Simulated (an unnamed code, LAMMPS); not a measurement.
# Glassy 97GeO2-3Na2O (mol %) (93 atoms): cheaper and dearer calculations compared, part 2 of 3

One fixed geometry of glassy 97GeO2-3Na2O (mol %) (93 atoms) is solved on a ladder of settings. A setting counts as converged where the r.m.s. difference of forces stays under 1 % of the r.m.s. force.

unnamed code; Kohn-Sham DFT, PBE, PAW (set soft_2), plane waves.

The cell: 30 Ge, 2 Na and 61 O. The quench rate of 60 K/ps is orders of magnitude faster than experiment. The starting topology of bonds comes from the classical model. Sampling is at Γ alone, for a cell whose shortest periodic width is 11 Å.

So far. Step 3 (Plane-wave single point): The r.m.s. force component of 1.2 eV/Å and the pressure of 5.2 GPa set the scale for the differences below.

**4. Support functions medium**

The cell is solved in localised support functions. Besides, the program derives a nominal cutoff of 464 eV for this run, against the reference's 420.

This step: Kohn-Sham DFT, PBE, PAW (set soft_2), localised support functions (medium) (unnamed code).

input.yaml reads:

```yaml
crystal:
  lattice:
    - [11.31791, 0.0, 0.0]
    - [0.0, 11.31791, 0.0]
    - [0.0, 0.0, 11.31791]
  atoms:
    [... the 93 atom lines of step 3 ...]
kpoints:
  mp_grid: { grid: [1, 1, 1] }
hamiltonian:
  xc: pbe
scf:
  occupations: { method: fixed }
  eigensolver: { kind: { support_functions: { accuracy: medium } } }
  max_iter: 150
output:
  forces: true
  stress: true
  populations: true
  dos:
    method: { smearing: { sigma: 0.08 } }
    de: 0.1
    projected: { site_lists: { Ge: [Ge], Na: [Na], O: [O] } }
  eigenvalues: true
```

On the command line:

```console
> dft run input.yaml --threads 8 --pin off --max-ram 15872MiB --backend cpu --events-out ev --progress --plain --runs-dir out
```

Numbers of over 12 decimals in the logs are rounded to 6 here.

Output:

```text
Warning: scf.eigensolver.kind.support_functions: disabling space-group detection — the functions' gradient is summed over unrotated k-points, so no spatial operation reduces the k-mesh or symmetrises the density; time reversal is kept, so that k and −k are solved as one point where they differ and the mesh holds both, and exact exchange and, on two spinor components, a DFT+U term hold to it where the run has them: [...]
Warning: basis.ecutwfc = 464 eV, auto-derived: no grid that the accuracy of the support functions lays serves the files at the lower one that their records recommend; a deck with other species or settings can derive another value
settings of this run that can trade accuracy for cost: scf.eigensolver.kind.support_functions [...]
[...]
Crystal: 93 atoms, lattice volume = 1449.769 Å³
Basis set: ecut = 464 eV, 32987 PW (Γ), exchange–correlation on 180×180×180 points (8 copies of the dense FFT grid, shifted against one another)
Bands: 483, of which v1, the nominal top of the filled ones, is band 402 counted from 1 (401 counted from 0)
Symmetry: 1 space group operations
k-points: 1
[...]
SCF iter   1: F=—  HF=-166393.674120 eV  |F-HF|=—  |Δ(HF+E_count)|=         —  Δρ=1.07e-1  dr2=1.09e2  ethr=1.00e-1
[...]
SCF iter  13: F=—  HF=-166413.450124 eV  |F-HF|=—  |Δ(HF+E_count)|=   2.46e-3  Δρ=1.90e-5  dr2=4.30e-6  ethr=1.40e-9  κ⁻¹=3.2e-5(r=7)
SCF iter  14: F=-166413.452135 eV  HF=-166413.452135 eV  |F-HF|=1.92e-7  |Δ(HF+E_count)|=   2.01e-3  Δρ=8.01e-6  dr2=1.25e-6  ethr=5.35e-10
SCF 1 converged in 14 iterations: F = -166413.481428 eV  dr2 = 1.25e-6
[...]
output.dos: on the support functions the solved levels are converged up to 7.686 eV from the Fermi level, so that the curves end at 7.150 eV, below the run's highest bands: a larger scf.n_extra_bands or scf.max_iter (beside forces or a stress its default or more) can extend them
SCF converged after 14 iterations
Stability not checked: this state was not tested for a lower state beside it, because the mixer in use, unlike msr1, does not test its closes by its own steps (another_mixer; see scf.mixing.algorithm and scf.lower_state_search)
Free energy (F): -166413.481428 eV
[...]
Internal energy: -166413.481428 eV  (E = F + TS)
E sigma→0 (E₀):  -166413.481428 eV
Fermi energy:    3.691059 eV
[...]
Σ components = -166413.481428   (vs F -166413.481428, Δ=0.00e0)
--- Forces (eV/Å), atoms counted from 1 ---
  atom   1  Ge     1.55557340     0.93453466     0.08763957
  atom   2  Ge    -2.37234038    -0.51389741     0.66333270
  atom   3  Ge    -0.97220404    -1.57603488    -0.82721751
  atom   4  Ge    -0.10313022    -0.10421220    -1.30800684
[...]
atom  93  O     -0.90229551    -0.48696141    -1.26767202
  max |Σ_I F_I| component: 2.98e-3 eV/Å
--- Stress (GPa, compression-positive) ---
        4.699726      -1.252164       1.423803
       -1.252163       6.030375      -1.062931
        1.423803      -1.062931       4.491234
  P = ⅓ Tr σ = 5.0738 GPa (50.738 kbar)
--- Band table (eV) ---
[...]
--- Löwdin populations: 93 sites ---
  site symbol       q [e]
     0     Ge     12.3332
     1     Ge     12.4502
     2     Ge     12.3801
[...]
92      O      6.7670
  spilling = 0.005086 (of n_electrons = 804.000000)
[...]
```

Wall time 95 s (8 threads of Arm Neoverse V2, shared host); peak memory 4.7 GiB; 12 min of CPU time.

The program notes that the band table was not solved further than the SCF left it and it switched symmetry off.

Keys that differ from the reference: support_functions.accuracy = "medium" and scf.max_iter = 150.

Forces differ from the reference by 4.8 meV/Å r.m.s., 0.39 % of their size, within a tolerance of 1 %; the energy by -8.0 meV/atom and the pressure by -0.097 GPa. It took 95 s and 14 cycles; the reference's time can't be set against it, since the two runs asked for unlike analyses.

**5. Accuracy high**

The program's preset is set to high. The cutoff stays at 420 eV, so this doesn't test the plane-wave basis.

This step: Kohn-Sham DFT, PBE, PAW (set soft_2), plane waves (unnamed code).

input.yaml, the sections that differ from step 4:

```yaml
scf:
  occupations: { method: fixed }
output:
  forces: true
  stress: true
  populations: true
  dos:
    method: { smearing: { sigma: 0.1 } }
    de: 0.1
    projected: { site_lists: { Ge: [Ge], Na: [Na], O: [O] } }
  eigenvalues: true
accuracy: high
# crystal, kpoints, hamiltonian: as in step 4
```

Output:

```text
[...]
Crystal: 93 atoms, lattice volume = 1449.769 Å³
Basis set: ecut = 420 eV, 28353 PW (Γ), exchange–correlation on 180×180×180 points (8 copies of the dense FFT grid, shifted against one another)
Bands: 495, of which v1, the nominal top of the filled ones, is band 402 counted from 1 (401 counted from 0)
Symmetry: 1 space group operations
[...]
k-points: 1
[...]
SCF iter   1: F=—  HF=-166412.750952 eV  |F-HF|=—  |Δ(HF+E_count)|=         —  Δρ=3.07e-3  dr2=1.38e-1  ethr=1.77e-3  ⟨swp⟩=5.0  Hψ=1775  notcnv=0  defer=91
[...]
SCF iter  11: F=—  HF=-166412.737353 eV  |F-HF|=—  |Δ(HF+E_count)|=   1.08e-8  Δρ=6.17e-7  dr2=4.83e-9  ethr=1.66e-12  ⟨swp⟩=2.0  Hψ=803  notcnv=0
SCF iter  12: F=-166412.737353 eV  HF=-166412.737353 eV  |F-HF|=4.07e-10  |Δ(HF+E_count)|=  1.16e-10  Δρ=1.40e-7  dr2=2.55e-10  ethr=1.00e-12  ⟨swp⟩=3.0  Hψ=1894  notcnv=0
SCF 1 converged in 12 iterations: F = -166412.737353 eV  dr2 = 2.55e-10
[...]
SCF converged after 12 iterations
Free energy (F): -166412.737353 eV
[...]
Internal energy: -166412.737353 eV  (E = F + TS)
E sigma→0 (E₀):  -166412.737353 eV
Fermi energy:    3.691577 eV
[...]
Σ components = -166412.737353   (vs F -166412.737353, Δ=0.00e0)
--- Forces (eV/Å), atoms counted from 1 ---
  atom   1  Ge     1.55516597     0.93139417     0.08756607
  atom   2  Ge    -2.37290967    -0.51756811     0.65400499
  atom   3  Ge    -0.97787170    -1.57263827    -0.82688824
  atom   4  Ge    -0.10397931    -0.10431829    -1.30140264
[...]
atom  93  O     -0.90437924    -0.48665999    -1.27000772
  max |Σ_I F_I| component: 9.01e-6 eV/Å
--- Stress (GPa, compression-positive) ---
        4.800112      -1.251601       1.422201
       -1.251601       6.126355      -1.060142
        1.422201      -1.060142       4.586986
  P = ⅓ Tr σ = 5.1712 GPa (51.712 kbar)
--- Band table (eV) ---
[...]
--- Löwdin populations: 93 sites ---
  site symbol       q [e]
     0     Ge     12.3327
     1     Ge     12.4496
     2     Ge     12.3795
[...]
92      O      6.7675
  spilling = 0.005066 (of n_electrons = 804.000000)
```

It took 17 s on 8 threads; peak memory 2.4 GiB.

Forces differ from the reference by 0.016 meV/Å r.m.s., 0.0013 % of their size, well within a tolerance of 1 %.

**6. Support functions low**

With localised support functions most steps grow linearly with size, though the diagonalisation grows faster unless the density matrix is cut; this run measures error and cost at this size.

This step: Kohn-Sham DFT, PBE, PAW (set soft_2), localised support functions (low) (unnamed code).

Changes to input.yaml since step 5:

```diff
@@ -13,2 +13,4 @@
   occupations: { method: fixed }
+  eigensolver: { kind: { support_functions: { accuracy: low } } }
+  max_iter: 150
 output:
@@ -22,2 +24 @@
   eigenvalues: true
-accuracy: high
```

Output:

```text
[...]
Crystal: 93 atoms, lattice volume = 1449.769 Å³
Basis set: ecut = 420 eV, 28353 PW (Γ), exchange–correlation on 180×180×180 points (8 copies of the dense FFT grid, shifted against one another)
Bands: 483, of which v1, the nominal top of the filled ones, is band 402 counted from 1 (401 counted from 0)
Symmetry: 1 space group operations
k-points: 1
[...]
SCF iter   1: F=—  HF=-166393.530228 eV  |F-HF|=—  |Δ(HF+E_count)|=         —  Δρ=1.07e-1  dr2=1.09e2  ethr=1.00e-1
[...]
SCF iter  12: F=—  HF=-166413.447765 eV  |F-HF|=—  |Δ(HF+E_count)|=   3.10e-3  Δρ=2.07e-5  dr2=1.13e-5  ethr=6.39e-9  κ⁻¹=3.6e-5(r=7)
SCF iter  13: F=-166413.450225 eV  HF=-166413.450231 eV  |F-HF|=6.37e-6  |Δ(HF+E_count)|=   2.47e-3  Δρ=1.94e-5  dr2=4.42e-6  ethr=1.41e-9
SCF 1 converged in 13 iterations: F = -166413.481683 eV  dr2 = 4.42e-6
[...]
SCF converged after 13 iterations
[...]
Free energy (F): -166413.481683 eV
[...]
Internal energy: -166413.481683 eV  (E = F + TS)
E sigma→0 (E₀):  -166413.481683 eV
Fermi energy:    3.690797 eV
[...]
Σ components = -166413.481683   (vs F -166413.481683, Δ=0.00e0)
--- Forces (eV/Å), atoms counted from 1 ---
  atom   1  Ge     1.55571938     0.93454270     0.08760808
  atom   2  Ge    -2.37234161    -0.51391272     0.66324542
  atom   3  Ge    -0.97209867    -1.57616764    -0.82723372
  atom   4  Ge    -0.10322554    -0.10407692    -1.30801145
[...]
atom  93  O     -0.90226616    -0.48695942    -1.26768635
  max |Σ_I F_I| component: 2.41e-3 eV/Å
--- Stress (GPa, compression-positive) ---
        4.700408      -1.252296       1.423942
       -1.252295       6.031049      -1.062894
        1.423942      -1.062894       4.491661
  P = ⅓ Tr σ = 5.0744 GPa (50.744 kbar)
--- Band table (eV) ---
[...]
--- Löwdin populations: 93 sites ---
  site symbol       q [e]
     0     Ge     12.3332
     1     Ge     12.4502
     2     Ge     12.3801
[...]
92      O      6.7670
  spilling = 0.005085 (of n_electrons = 804.000000)
[...]
```

It took 87 s on 8 threads; peak memory 4.6 GiB.

Keys that differ from the reference: support_functions.accuracy = "low" and scf.max_iter = 150.

Forces differ from the reference by 4.8 meV/Å r.m.s., 0.39 % of their size, within a tolerance of 1 %; the energy by -8.0 meV/atom and the pressure by -0.097 GPa. It took 87 s and 13 cycles; the reference's time can't be set against it, since the two runs asked for unlike analyses.

**7. Cutoff 350 eV**

The basis is cut, and this run measures the price in accuracy. It goes from 420 to 350 eV.

This step: Kohn-Sham DFT, PBE, PAW (set soft_2), plane waves (unnamed code).

Changes to input.yaml since step 6:

```diff
@@ -13,4 +13,2 @@
   occupations: { method: fixed }
-  eigensolver: { kind: { support_functions: { accuracy: low } } }
-  max_iter: 150
 output:
@@ -24 +22,3 @@
   eigenvalues: true
+basis:
+  ecutwfc: "350 eV"
```

Output:

```text
Warning: basis.ecutwfc = 350 eV is below the records' recommended 420 eV, and the density's cutoff is lower with it unless basis.ecutrho_ratio is high enough to keep the records' density cutoff: compare with a run at a higher cutoff
[...]
Crystal: 93 atoms, lattice volume = 1449.769 Å³
Basis set: ecut = 350 eV, 21631 PW (Γ), exchange–correlation on 144×144×144 points (8 copies of the dense FFT grid, shifted against one another)
Bands: 495, of which v1, the nominal top of the filled ones, is band 402 counted from 1 (401 counted from 0)
Symmetry: 1 space group operations
[...]
k-points: 1
[...]
SCF iter   1: F=—  HF=-166407.176890 eV  |F-HF|=—  |Δ(HF+E_count)|=         —  Δρ=5.65e-3  dr2=1.98e-1  ethr=1.77e-3  ⟨swp⟩=5.0  Hψ=1771  notcnv=0  defer=91
[...]
SCF iter   8: F=—  HF=-166407.193706 eV  |F-HF|=—  |Δ(HF+E_count)|=   2.36e-6  Δρ=7.80e-6  dr2=8.43e-7  ethr=4.78e-10  ⟨swp⟩=2.0  Hψ=808  notcnv=0  defer=87
SCF iter   9: F=-166407.193707 eV  HF=-166407.193707 eV  |F-HF|=5.56e-8  |Δ(HF+E_count)|=   1.87e-7  Δρ=2.42e-6  dr2=8.88e-8  ethr=1.24e-11  ⟨swp⟩=9.0  Hψ=2656  notcnv=0
SCF 1 converged in 9 iterations: F = -166407.193707 eV  dr2 = 8.88e-8
[...]
SCF converged after 9 iterations
Free energy (F): -166407.193707 eV
[...]
Internal energy: -166407.193707 eV  (E = F + TS)
E sigma→0 (E₀):  -166407.193707 eV
Fermi energy:    3.691814 eV
[...]
Σ components = -166407.193707   (vs F -166407.193707, Δ=0.00e0)
--- Forces (eV/Å), atoms counted from 1 ---
  atom   1  Ge     1.57495403     0.93078356     0.09896146
  atom   2  Ge    -2.38459174    -0.53255179     0.63691464
  atom   3  Ge    -0.99771001    -1.58841298    -0.81824182
  atom   4  Ge    -0.10870417    -0.09958715    -1.30076168
[...]
atom  93  O     -0.91550568    -0.49301884    -1.27904488
  max |Σ_I F_I| component: 6.01e-5 eV/Å
--- Stress (GPa, compression-positive) ---
        5.001690      -1.238525       1.414886
       -1.238525       6.298681      -1.050987
        1.414886      -1.050987       4.772611
  P = ⅓ Tr σ = 5.3577 GPa (53.577 kbar)
--- Band table (eV) ---
[...]
--- Löwdin populations: 93 sites ---
  site symbol       q [e]
     0     Ge     12.3285
     1     Ge     12.4453
     2     Ge     12.3753
[...]
92      O      6.7718
  spilling = 0.004912 (of n_electrons = 804.000000)
```

Wall time 11 s (8 threads); peak memory 1.8 GiB; 82 s of CPU time.

The program notes that the cutoff lies under the one recommended for these potentials.

Forces differ from the reference by 14 meV/Å r.m.s., 1.1 % of their size, over a tolerance of 1 %; the energy by +60 meV/atom, the pressure by +0.19 GPa and the gap by -0.012 eV.

**8. All settings compared**

Each row is set against the plane-wave reference (Kohn-Sham DFT, PBE, PAW (set soft_2), plane waves; r.m.s. force component 1.23 eV/Å). Energies are set beside the reference only for runs with its functional, potentials and electron count. The program adds a Pulay correction for the finite basis to its stress, so pressure follows the cutoff otherwise than in a code without one. Times are for 8 threads of Arm Neoverse V2, shared host. The reference's time includes ELF and grids, which some other runs skip.

| run | Δ force, r.m.s. (meV/Å) | share of r.m.s. force (%) | Δ energy (meV/atom) | Δ pressure (GPa) | Δ gap (eV) | cycles | time | host memory (GiB) |
| --- | --- | --- | --- | --- | --- | --- | --- | --- |
| reference | - | - | - | - | - | 9 | 14 s | 2.2 |
| support functions medium | 4.84 | 0.392 | -8.00 | -0.0974 | 7.0e-4 | 14 | 95 s | 4.7 |
| accuracy high | 0.016 | 0.0013 | 0 | 0 | -1.0e-4 | 12 | 17 s | 2.4 |
| support functions low | 4.83 | 0.391 | -8.00 | -0.0968 | 0.001 | 13 | 87 s | 4.6 |
| cutoff 350 eV | 13.9 | 1.13 | 59.6 | 0.186 | -0.0116 | 9 | 11 s | 1.8 |

**9. What the reference run shows**

With the settings judged, the reference run is read for its physics.

Neighbours are counted within 2.27 Å (O-Ge), 2.88 Å (O-Na).

Length of the force by element and coordination:

| element | coordination | atoms | mean length of the force (eV/Å) | spread | least | most |
| --- | --- | --- | --- | --- | --- | --- |
| Ge | all | 30 | 2.33 | 0.836 | 0.781 | 4.05 |
| Ge | 4 | 28 | 2.33 | 0.861 | 0.781 | 4.05 |
| Ge | 5 | 2 | 2.24 | 0.277 | 1.96 | 2.52 |
| Na | all | 2 | 0.231 | 0.0559 | 0.175 | 0.286 |
| Na | 3 | 1 | 0.286 | 0 | 0.286 | 0.286 |
| Na | 4 | 1 | 0.175 | 0 | 0.175 | 0.175 |
| O | all | 61 | 1.80 | 0.847 | 0.168 | 4.78 |
| O | 2 | 54 | 1.80 | 0.884 | 0.168 | 4.78 |
| O | 3 | 7 | 1.84 | 0.477 | 1.37 | 2.83 |

Löwdin charges by element and coordination (they lack the spilled electrons, 0.044 e an atom on average):

| element | coordination | atoms | mean charge (e) | spread | least | most |
| --- | --- | --- | --- | --- | --- | --- |
| Ge | all | 30 | 1.63 | 0.028 | 1.55 | 1.68 |
| Ge | 4 | 28 | 1.64 | 0.0235 | 1.59 | 1.68 |
| Ge | 5 | 2 | 1.58 | 0.0298 | 1.55 | 1.61 |
| Na | all | 2 | 0.836 | 0.0031 | 0.833 | 0.839 |
| Na | 3 | 1 | 0.839 | 0 | 0.839 | 0.839 |
| Na | 4 | 1 | 0.833 | 0 | 0.833 | 0.833 |
| O | all | 61 | -0.765 | 0.0174 | -0.804 | -0.729 |
| O | 2 | 54 | -0.763 | 0.0169 | -0.804 | -0.729 |
| O | 3 | 7 | -0.777 | 0.0165 | -0.804 | -0.748 |

States in the cell by windows of 1 eV, zero at the Fermi level; the larger projections on atomic orbitals stand beside the total:

| from (eV) | to (eV) | total | O p | Ge p | Ge s |
| --- | --- | --- | --- | --- | --- |
| -14 | -11 | 0.0 | 0.0 | 0.0 | 0.0 |
| -11 | -10 | 12.5 | 7.2 | 0.4 | 4.2 |
| -10 | -9 | 9.5 | 5.5 | 0.5 | 2.8 |
| -9 | -8 | 14.6 | 8.8 | 1.3 | 3.4 |
| -8 | -7 | 16.2 | 10.4 | 2.0 | 2.7 |
| -7 | -6 | 18.0 | 13.0 | 3.8 | 0.7 |
| -6 | -5 | 44.1 | 32.6 | 10.2 | 0.3 |
| -5 | -4 | 13.7 | 10.7 | 2.0 | 0.2 |
| -4 | -3 | 51.4 | 44.0 | 4.1 | 0.3 |
| -3 | -2 | 78.6 | 73.2 | 2.7 | 0.3 |
| -2 | -1 | 76.4 | 73.4 | 1.3 | 0.2 |
| -1 | 0 | 29.8 | 28.9 | 0.4 | 0.1 |
| 0 | 1 | 1.1 | 1.0 | 0.0 | 0.0 |
| 1 | 2 | 2.0 | 0.2 | 0.1 | 1.0 |
| 2 | 3 | 5.2 | 1.0 | 0.8 | 2.3 |
| 3 | 4 | 13.2 | 2.6 | 2.4 | 5.5 |
| 4 | 5 | 15.0 | 3.1 | 3.7 | 5.3 |

With fixed occupations the program's Fermi level is the highest filled level; weight inside the gap is the broadening of levels at its edges.

Between -26 and -14 eV lie 434 more states.

The levels nearest the highest filled one (over half full), pooled over k-points and spins:

| level less the highest filled one (eV) | occupation |
| --- | --- |
| -0.607 | 2 |
| -0.516 | 2 |
| -0.407 | 2 |
| -0.321 | 2 |
| -0.114 | 2 |
| 0 | 2 |
| 1.21 | 0 |
| 2.36 | 0 |
| 2.92 | 0 |
| 2.96 | 0 |
| 3.18 | 0 |
| 3.20 | 0 |

ELF in the bc plane at fractional x = 0.090, with atoms of Ge and Na and O within 0.2 Å of it. It is the smooth field of the valence electrons, not physical close to the nuclei.

Values, 13 rows by 16 columns, each cell a mean:
```
0.11 0.29 0.42 0.33 0.05 0.04 0.14 0.17 0.18 0.42 0.56 0.21 0.08 0.21 0.34 0.15
0.28 0.71 0.66 0.68 0.15 0.01 0.02 0.06 0.17 0.67 0.70 0.27 0.15 0.57 0.78 0.40
0.17 0.63 0.59 0.37 0.13 0.02 0.01 0.17 0.21 0.18 0.23 0.17 0.10 0.33 0.59 0.25
0.10 0.21 0.14 0.07 0.21 0.15 0.05 0.53 0.50 0.17 0.55 0.64 0.59 0.17 0.05 0.02
0.63 0.70 0.35 0.19 0.31 0.31 0.07 0.22 0.29 0.12 0.71 0.65 0.64 0.17 0.03 0.09
0.51 0.77 0.45 0.07 0.08 0.10 0.03 0.00 0.00 0.02 0.15 0.30 0.24 0.41 0.46 0.12
0.09 0.22 0.08 0.02 0.03 0.01 0.00 0.00 0.00 0.01 0.05 0.13 0.29 0.71 0.79 0.34
0.01 0.00 0.01 0.04 0.04 0.01 0.04 0.07 0.01 0.01 0.02 0.03 0.10 0.37 0.46 0.19
0.00 0.01 0.06 0.23 0.27 0.07 0.15 0.34 0.08 0.09 0.30 0.20 0.05 0.07 0.03 0.01
0.00 0.01 0.29 0.75 0.77 0.43 0.12 0.18 0.04 0.10 0.40 0.32 0.16 0.18 0.07 0.01
0.02 0.01 0.23 0.73 0.72 0.35 0.22 0.26 0.06 0.07 0.19 0.17 0.05 0.33 0.50 0.29
0.08 0.07 0.03 0.16 0.18 0.25 0.72 0.76 0.35 0.26 0.52 0.33 0.29 0.71 0.74 0.53
0.14 0.14 0.04 0.01 0.01 0.35 0.75 0.64 0.23 0.20 0.24 0.10 0.15 0.56 0.56 0.23
```
Columns run along b (11.3 Å), rows up along c (11.3 Å). Atoms in or near the plane, at fractional coordinates: Ge at (0.76, 0.19), Ge at (0.75, 0.83), Ge at (0.00, 0.98), Na at (0.50, 0.72), O at (0.72, 0.68), O at (0.13, 0.86).

Valence density in the bc plane at fractional x = 0.090, with atoms of Ge and Na and O within 0.2 Å of it. It is the smooth field of the valence electrons, not physical close to the nuclei.

Ten steps, logarithmic in the rise over the least value, from '0' (0 e/Å³) to '9' (26 e/Å³), each cell a mean:
```
96210000000000124653210000001259
53223210000000001233432111112235
12356531000000000123432343234321
01367531000000000012223897334321
00244421000000001000113797322110
00113564100000256410012343100000
00014897210000488720135542100000
01123675211000256410246753100000
12332221110000000000135542100000
12332100000000000000012322111000
01221000000000000000001233332100
00000000000000000000000123444310
00000000000000000000000012344210
00000000000000000000000000111100
00000000000000000000000000000000
00000000000000000000000000000000
00000001211000000000011110000000
00000023442100000000112222100000
00000125653210000000012577310000
00000013432211100000012698422100
00000001111123321001112354345420
00000000000135642111111112466531
21100000000135543332110001245422
85200000000012335763110000112247
```
Columns run along b (11.3 Å), rows up along c (11.3 Å). Atoms in or near the plane, at fractional coordinates: Ge at (0.76, 0.19), Ge at (0.75, 0.83), Ge at (0.00, 0.98), Na at (0.50, 0.72), O at (0.72, 0.68), O at (0.13, 0.86).

Mean Löwdin charges: Ge +1.63, Na +0.84, O -0.76 e (they miss 0.51 % of the electrons, so they add up to more than the cell's charge). The largest share in the top eV of filled states is O p (98 % of the projected weight), and in the lowest eV of empty states Ge s (53 % of the projected weight).

(Part 2 of 3 ends here.)

[Logs are printed without paths, hosts, clocks, repeated set-up lines and the standing remarks that a program may print on its own settings, such as how far it seeks lower states.]

[Hosts, paths, dates, database ids (printed as entryN), source tags and the programs' standing remarks are cut or masked in the printed files.]
